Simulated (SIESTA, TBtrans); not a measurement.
**21 atomic layers of ZnSe(001), Se-terminated, between Pd(100) leads (relaxed at zero bias, lead layers held): electron transport**

Aim: how much does the transmission of 21 atomic layers of ZnSe(001), Se-terminated, between Pd(100) leads (relaxed at zero bias, lead layers held) hang on the level of theory, and what does each level cost? The current runs along the third cell vector; the first and last atoms are layers of the leads.

Calculated with SIESTA 5.4.2 and TBtrans 5.4.2; PBE, numerical atomic orbitals (DZP), PseudoDojo norm-conserving files converted to PSML; other levels are named step by step, in the first sound run; inputs show where later runs differ.

In doubt: a PseudoDojo file used here is known to give poor structures and forces, which bears on pressures, cells, forces and phonons.

### 1. Set-up

The cell holds 47 atoms: 26 Pd, 11 Se and 10 Zn. Cell: a = 3.940 Å, b = 3.940 Å, c = 56.700 Å, α = 90.0°, β = 90.0°, γ = 90.0°. Regions: left electrode layer, 8 atoms (8 Pd); scattering region, 31 atoms (10 Pd, 11 Se and 10 Zn); right electrode layer, 8 atoms (8 Pd). The structure's axis is c.

### 2. Relaxation with the leads held

The cell was put together by a script, and a conductance hangs on how the channel binds, so the channel relaxes first, in a cell of fixed length. The input lists the atoms that are held; the electrode layers are among them, since they must match the electrode run.

RELAX.fdf

```
SystemLabel RELAX
NumberOfAtoms 47
NumberOfSpecies 3
%block ChemicalSpeciesLabel
  1 46 Pd
  2 34 Se
  3 30 Zn
%endblock ChemicalSpeciesLabel
LatticeConstant 1.0 Ang
%block LatticeVectors
  3.940000 0.000000 0.000000
  0.000000 3.940000 0.000000
  0.000000 0.000000 56.700435
%endblock LatticeVectors
AtomicCoordinatesFormat Ang
%block AtomicCoordinatesAndAtomicSpecies
  0.000000 0.000000 0.985000 1
  1.970000 1.970000 0.985000 1
  1.970000 0.000000 2.955000 1
  0.000000 1.970000 2.955000 1
  0.000000 0.000000 4.925000 1
  1.970000 1.970000 4.925000 1
  1.970000 0.000000 6.895000 1
  0.000000 1.970000 6.895000 1
  0.000000 0.000000 8.865000 1
  1.970000 1.970000 8.865000 1
  1.970000 0.000000 10.835000 1
  0.000000 1.970000 10.835000 1
  0.000000 0.000000 12.637221 2
  1.970000 0.000000 14.110021 3
  1.970000 1.970000 15.582820 2
  0.000000 1.970000 17.055620 3
  0.000000 0.000000 18.528420 2
  1.970000 0.000000 20.001219 3
  1.970000 1.970000 21.474019 2
  0.000000 1.970000 22.946819 3
  0.000000 0.000000 24.419618 2
  1.970000 0.000000 25.892418 3
  1.970000 1.970000 27.365218 2
  0.000000 1.970000 28.838017 3
  0.000000 0.000000 30.310817 2
  1.970000 0.000000 31.783617 3
  1.970000 1.970000 33.256416 2
  0.000000 1.970000 34.729216 3
  0.000000 0.000000 36.202016 2
  1.970000 0.000000 37.674815 3
  1.970000 1.970000 39.147615 2
  0.000000 1.970000 40.620415 3
  0.000000 0.000000 42.093214 2
  1.970000 0.000000 43.895435 1
  0.000000 1.970000 43.895435 1
  0.000000 0.000000 45.865435 1
  1.970000 1.970000 45.865435 1
  1.970000 0.000000 47.835435 1
  0.000000 1.970000 47.835435 1
  0.000000 0.000000 49.805435 1
  1.970000 1.970000 49.805435 1
  1.970000 0.000000 51.775435 1
  0.000000 1.970000 51.775435 1
  0.000000 0.000000 53.745435 1
  1.970000 1.970000 53.745435 1
  1.970000 0.000000 55.715435 1
  0.000000 1.970000 55.715435 1
%endblock AtomicCoordinatesAndAtomicSpecies
XC.Functional GGA
XC.Authors PBE
PAO.BasisSize DZP
PAO.EnergyShift 0.01 Ry
PAO.SplitNorm 0.15
Mesh.Cutoff 200 Ry
ElectronicTemperature 1200 K
Spin non-polarized
MaxSCFIterations 100
SCF.MustConverge false
SCF.DM.Tolerance 0.001
SCF.H.Tolerance 0.01 eV
SCF.Mixer.Method Pulay
SCF.Mixer.Weight 0.1
SCF.Mixer.History 8
WriteMullikenPop 1
%block kgrid.MonkhorstPack
  3 0 0 0.0
  0 3 0 0.0
  0 0 1 0.0
%endblock kgrid.MonkhorstPack
MD.TypeOfRun Broyden
MD.Steps 14
MD.MaxForceTol 0.1 eV/Ang
MD.MaxDispl 0.15 Ang
Geometry.Must.Converge false
WriteForces true
WriteMDXmol true
%block Geometry.Constraints
  atom [1 -- 8]
  atom [40 -- 47]
%endblock Geometry.Constraints
```

Run with:

```sh
OMP_NUM_THREADS=1 mpirun -n 4 siesta RELAX.fdf > relax.out
```

The program printed:

```text
[set-up: chosen lines alone; mixer, timer, moment and ruler lines and repeats of a warning are left out throughout]
                           *  WELCOME TO SIESTA  *
reinit: Reading from file RELAX.fdf
reinit: System Label: RELAX
Semicore shell(s) with  8 electrons included in the valence for Pd
Semicore shell(s) with 10 electrons included in the valence for Se
Semicore shell(s) with  8 electrons included in the valence for Zn
%block PAO.Basis                 # Define Basis set
# WARNING: This information might be incomplete!
Pd                    5                    # Species label, number of l-shells
 n=4   0   1                         # n, l, Nzeta
   2.568
   1.000
 n=5   0   2                         # n, l, Nzeta
   7.504      5.540
   1.000      1.000
 n=4   1   1                         # n, l, Nzeta
   2.914
   1.000
 n=5   1   1                         # n, l, Nzeta
   7.504
   1.000
 n=4   2   2                         # n, l, Nzeta
   4.908      3.224
   1.000      1.000
Se                    4                    # Species label, number of l-shells
 n=4   0   2                         # n, l, Nzeta
   4.566      3.195
   1.000      1.000
 n=4   1   2                         # n, l, Nzeta
   5.831      4.139
   1.000      1.000
 n=3   2   1                         # n, l, Nzeta
   2.360
   1.000
 n=4   2   1                         # n, l, Nzeta
   5.831
   1.000
Zn                    5                    # Species label, number of l-shells
 n=3   0   1                         # n, l, Nzeta
   2.063
   1.000
 n=4   0   2                         # n, l, Nzeta
   5.524      3.917
   1.000      1.000
 n=3   1   1                         # n, l, Nzeta
   2.281
   1.000
 n=4   1   1                         # n, l, Nzeta
   5.524
   1.000
 n=3   2   2                         # n, l, Nzeta
   3.525      2.132
   1.000      1.000
%endblock PAO.Basis
siesta: System type = bulk
initatomlists: Number of atoms, orbitals, and projectors:     47   882   846
redata: Spin configuration                          = none
redata: Mesh Cutoff                                 =   200.0000 Ry
redata: Max. number of SCF Iter                     =      100
Total number of electrons:   844.000000
siesta: k-grid: Number of k-points = 5
  [ 1 -- 8 ]
  [ 40 -- 47 ]
                        Begin Broyden opt. move =      0
Attempting to read DM from file... Failed...
InitMesh: MESH = 36 x 36 x 486 = 629856
InitMesh: Mesh cutoff (required, used) =   200.000   203.049 Ry
[...]
iscf     Eharris(eV)        E_KS(eV)     FreeEng(eV)     dDmax    Ef(eV) dHmax(eV)
   scf:    1   -53044.278417  -143723.247953  -143726.004971  1.219485 -0.908533**********
   scf:    2 15068829.481718  4600338.053562  4600337.967027474.956538 35.101781**********
   scf:    3 -1606284.433826   230941.120852   230939.135286467.794677  3.348215**********
   scf:    4   196115.597942   167449.969660   167448.361803 16.030485  1.688287**********
   scf:    5   265223.321309   215562.763862   215561.234389  0.523436  2.027029**********
   scf:    6  1443610.719740   128704.993309   128703.819796 18.929470 -0.442821**********
   scf:    7   280771.985459   201712.887773   201712.122438 10.070185 -0.228974**********
   scf:    8   242636.754021   221319.384787   221318.516798  2.850116  0.028179**********
   scf:    9   944020.843236   554870.452048   554869.965615 51.873133 -1.886967**********
   scf:   10  -176692.679861   145061.999612   145061.134651 55.580816 -2.174610**********
   scf:   11  -293720.078199  -143214.570595  -143215.238996 24.305045 -3.744010**********
   scf:   12  -176912.427557  -162135.469198  -162136.352407  0.719830 -3.474093**********
[... 114 or more further cycles, with the geometry moves between them ...]
   scf:    8  -188977.010385  -188976.871491  -188978.537723  0.004036 -3.638297  2.349606
   scf:    9  -188976.861251  -188976.894219  -188978.560949  0.002667 -3.637683  2.159121
   scf:   10  -188976.901896  -188976.938372  -188978.604591  0.002782 -3.637315  1.107901
   scf:   11  -188976.969722  -188976.960025  -188978.626400  0.001070 -3.636936  0.398913
   scf:   12  -188976.962761  -188976.962657  -188978.629044  0.000720 -3.636805  0.074482
   scf:   13  -188976.962519  -188976.962668  -188978.629031  0.000214 -3.636844  0.096869
   scf:   14  -188976.962701  -188976.962703  -188978.629116  0.000206 -3.636796  0.048824
   scf:   15  -188976.962395  -188976.962589  -188978.629014  0.000217 -3.636859  0.106794
   scf:   16  -188976.962681  -188976.962674  -188978.629132  0.000109 -3.636850  0.043873
   scf:   17  -188976.962613  -188976.962670  -188978.629136  0.000053 -3.636876  0.038582
   scf:   18  -188976.962684  -188976.962683  -188978.629154  0.000037 -3.636926  0.019923
   scf:   19  -188976.962605  -188976.962650  -188978.629160  0.000203 -3.637084  0.009598
SCF Convergence by DM+H criterion
max |DM_out - DM_in|         :     0.0002030736
max |H_out - H_in|      (eV) :     0.0095978095
SCF cycle converged after 19 iterations
[...]
siesta: E_KS(eV) =          -188976.9627
[...]
Max    0.065156    constrained
[...]
outcoor: Relaxed atomic coordinates (Ang):
[...]
siesta: Final energy (eV):
siesta:  Band Struct. =  -29807.475640
siesta:       Kinetic =   80903.213075
siesta:       Hartree =  252560.140732
siesta:         Edftu =       0.000000
siesta:       Eso     =       0.000000
siesta:    Ext. field =       0.000000
siesta:         Exch. =  -26801.112217
siesta:         Corr. =   -1541.243007
siesta:     Bulk bias =       0.000000
siesta:   Exch.-corr. =  -28342.355224
siesta:  Ion-electron = -591453.248249
siesta:       Ion-ion =   97355.287016
siesta:       Ekinion =       0.000000
siesta: D3 dispersion =       0.000000
siesta:         Total = -188976.962650
siesta:         Fermi =      -3.637084
[...]
WARNING: BASIS_ENTHALPY and BASIS_HARRIS_ENTHALPY files are deprecated. They will be removed in future releases.
[...]
Job completed
Job completed
```

The job ended after 14 min (4 MPI ranks of Arm Neoverse V1, shared host; peak memory 1.2 GiB).

Step by step:

```tsv
step	energy less that of the first step (eV)
1	0.0000
2	-0.0405
3	-0.1409
4	-0.1496
```

The atoms that moved most (Å):

```tsv
atom	dx	dy	dz	length
Pd11	0.000	0.000	-0.083	0.083
Pd35	0.000	0.000	0.082	0.082
Pd34	0.000	0.000	-0.080	0.080
Pd12	0.000	0.000	0.080	0.080
Se33	0.000	0.000	0.038	0.038
Se13	0.000	0.000	-0.036	0.036
Pd37	0.000	0.000	0.034	0.034
Pd10	0.000	0.000	-0.033	0.033
```

Numbers from this step:

```yaml
free_energy: -188978.6292 eV
fermi_energy: -3.637 eV
orbitals: 882
largest_force_component_on_a_free_atom: 0.06516 eV/Å
geometry_steps: 5
```

The path lists 4 of the run's 5 geometries; the energy of the last one is missing from the table. From the first geometry to the last the energy changes by -0.153 eV.

### 3. The electrode

This step: PBE, numerical atomic orbitals (DZP), PseudoDojo norm-conserving files converted to PSML; periodic bulk run (SIESTA 5.4.2).

System of this step: principal layer of the lead. The cell holds 8 atoms: 8 Pd. Cell: a = 3.940 Å, b = 3.940 Å, c = 7.880 Å, α = 90.0°, β = 90.0°, γ = 90.0°. The structure's axis is c.

The half-infinite leads enter through self-energies, which come from the Hamiltonian of one bulk principal layer. This run also gives the lead's Fermi level, to which the junction is matched.

ELEC.fdf

```
SystemLabel ELEC
NumberOfAtoms 8
NumberOfSpecies 3
%block ChemicalSpeciesLabel
  1 46 Pd
  2 34 Se
  3 30 Zn
%endblock ChemicalSpeciesLabel
LatticeConstant 1.0 Ang
%block LatticeVectors
  3.940000 0.000000 0.000000
  0.000000 3.940000 0.000000
  0.000000 0.000000 7.880000
%endblock LatticeVectors
AtomicCoordinatesFormat Ang
%block AtomicCoordinatesAndAtomicSpecies
  0.000000 0.000000 0.985000 1
  1.970000 1.970000 0.985000 1
  1.970000 0.000000 2.955000 1
  0.000000 1.970000 2.955000 1
  0.000000 0.000000 4.925000 1
  1.970000 1.970000 4.925000 1
  1.970000 0.000000 6.895000 1
  0.000000 1.970000 6.895000 1
%endblock AtomicCoordinatesAndAtomicSpecies
XC.Functional GGA
XC.Authors PBE
PAO.BasisSize DZP
PAO.EnergyShift 0.01 Ry
PAO.SplitNorm 0.15
Mesh.Cutoff 300 Ry
ElectronicTemperature 300 K
Spin non-polarized
MaxSCFIterations 200
SCF.MustConverge true
SCF.DM.Tolerance 0.0001
SCF.H.Tolerance 0.001 eV
SCF.Mixer.Method Pulay
SCF.Mixer.Weight 0.05
SCF.Mixer.History 10
WriteMullikenPop 1
%block kgrid.MonkhorstPack
  6 0 0 0.0
  0 6 0 0.0
  0 0 12 0.0
%endblock kgrid.MonkhorstPack
Diag.ParallelOverK true
TS.HS.Save true
TS.DE.Save true
```

Run with:

```sh
OMP_NUM_THREADS=1 mpirun -n 4 siesta ELEC.fdf > periodic.lead.out
```

The program printed:

```text
[set-up: chosen lines alone; mixer, timer, moment and ruler lines and repeats of a warning are left out throughout]
                           *  WELCOME TO SIESTA  *
reinit: Reading from file ELEC.fdf
reinit: System Label: ELEC
Semicore shell(s) with  8 electrons included in the valence for Pd
Semicore shell(s) with 10 electrons included in the valence for Se
Semicore shell(s) with  8 electrons included in the valence for Zn
%block PAO.Basis                 # Define Basis set
# WARNING: This information might be incomplete!
Pd                    5                    # Species label, number of l-shells
 n=4   0   1                         # n, l, Nzeta
   2.568
   1.000
 n=5   0   2                         # n, l, Nzeta
   7.504      5.540
   1.000      1.000
 n=4   1   1                         # n, l, Nzeta
   2.914
   1.000
 n=5   1   1                         # n, l, Nzeta
   7.504
   1.000
 n=4   2   2                         # n, l, Nzeta
   4.908      3.224
   1.000      1.000
Se                    4                    # Species label, number of l-shells
 n=4   0   2                         # n, l, Nzeta
   4.566      3.195
   1.000      1.000
 n=4   1   2                         # n, l, Nzeta
   5.831      4.139
   1.000      1.000
 n=3   2   1                         # n, l, Nzeta
   2.360
   1.000
 n=4   2   1                         # n, l, Nzeta
   5.831
   1.000
Zn                    5                    # Species label, number of l-shells
 n=3   0   1                         # n, l, Nzeta
   2.063
   1.000
 n=4   0   2                         # n, l, Nzeta
   5.524      3.917
   1.000      1.000
 n=3   1   1                         # n, l, Nzeta
   2.281
   1.000
 n=4   1   1                         # n, l, Nzeta
   5.524
   1.000
 n=3   2   2                         # n, l, Nzeta
   3.525      2.132
   1.000      1.000
%endblock PAO.Basis
siesta: System type = bulk
initatomlists: Number of atoms, orbitals, and projectors:      8   152   144
redata: Spin configuration                          = none
redata: Mesh Cutoff                                 =   300.0000 Ry
redata: Max. number of SCF Iter                     =      200
Total number of electrons:   144.000000
siesta: k-grid: Number of k-points = 240
Attempting to read DM from file... Failed...
InitMesh: MESH = 48 x 48 x 90 = 207360
InitMesh: Mesh cutoff (required, used) =   300.000   360.524 Ry
[...]
iscf     Eharris(eV)        E_KS(eV)     FreeEng(eV)     dDmax    Ef(eV) dHmax(eV)
   scf:    1   -29449.900845   -29485.222995   -29485.285939  0.466732 -4.843075  2.672730
   scf:    2   -29485.963507   -29485.601126   -29485.664172  0.018987 -4.930844  2.334484
   scf:    3   -29487.251231   -29486.800600   -29486.865350  0.127716 -5.539849  0.021585
   scf:    4   -29486.800682   -29486.800643   -29486.865622  0.000883 -5.546172  0.015692
   scf:    5   -29486.800365   -29486.800557   -29486.866053  0.003224 -5.557837  0.002784
   scf:    6   -29486.800521   -29486.800540   -29486.866061  0.000505 -5.558334  0.000918
   scf:    7   -29486.800494   -29486.800517   -29486.866062  0.000290 -5.558858  0.000614
   scf:    8   -29486.800520   -29486.800519   -29486.866062  0.000010 -5.558875  0.000566
SCF Convergence by DM+H criterion
max |DM_out - DM_in|         :     0.0000098121
max |H_out - H_in|      (eV) :     0.0005663597
SCF cycle converged after 8 iterations
[...]
siesta: E_KS(eV) =           -29486.8005
[...]
Max    0.006388    constrained
[...]
siesta: Final energy (eV):
siesta:  Band Struct. =   -4726.728724
siesta:       Kinetic =    9874.351514
siesta:       Hartree =    5747.462813
siesta:         Edftu =       0.000000
siesta:       Eso     =       0.000000
siesta:    Ext. field =       0.000000
siesta:         Exch. =   -4340.815987
siesta:         Corr. =    -261.009015
siesta:     Bulk bias =       0.000000
siesta:   Exch.-corr. =   -4601.825001
siesta:  Ion-electron =  -22291.299444
siesta:       Ion-ion =  -18215.490399
siesta:       Ekinion =       0.000000
siesta: D3 dispersion =       0.000000
siesta:         Total =  -29486.800519
siesta:         Fermi =      -5.558875
[...]
WARNING: BASIS_ENTHALPY and BASIS_HARRIS_ENTHALPY files are deprecated. They will be removed in future releases.
[...]
Mulliken Atomic Populations:
Atom #   charge [q] valence [e]  Species
     1    -0.000000   18.000000  Pd
     2    -0.000000   18.000000  Pd
     3    -0.000000   18.000000  Pd
     4    -0.000000   18.000000  Pd
     5     0.000000   18.000000  Pd
     6     0.000000   18.000000  Pd
     7     0.000000   18.000000  Pd
     8     0.000000   18.000000  Pd
--------------------
 Total     0.000000
[...]
Job completed
Job completed
```

It took 21 s on 4 MPI ranks; peak memory 0.88 GiB.

Numbers from this step:

```
free energy                                    : -29486.8661 eV
Fermi energy                                   : -5.559 eV
orbitals                                       : 152
largest coupling past the next principal layer : 0 eV
```

SIESTA lists orbital radii in bohr. The longest on the lead's atoms, 7.50 bohr, is 3.97 Å, so two such orbitals overlap up to 7.94 Å; the nearest atoms of layers two apart are 10.05 Å apart. The projectors of the pseudopotentials let the Hamiltonian reach a little farther than the overlap.

A principal layer may touch only the next one. The stored Hamiltonian has no element past the next layer.

(Continued in part 2 of 3.)

[Logs are printed without paths, hosts, clocks, repeated set-up lines and the standing remarks that a program may print on its own settings, such as how far it seeks lower states.]

[Hosts, paths, dates, database ids (printed as entryN), source tags and the programs' standing remarks are cut or masked in the printed files.]

[The hand estimate by Mott's formula is printed only where it lies within 25 % of the full integral.]
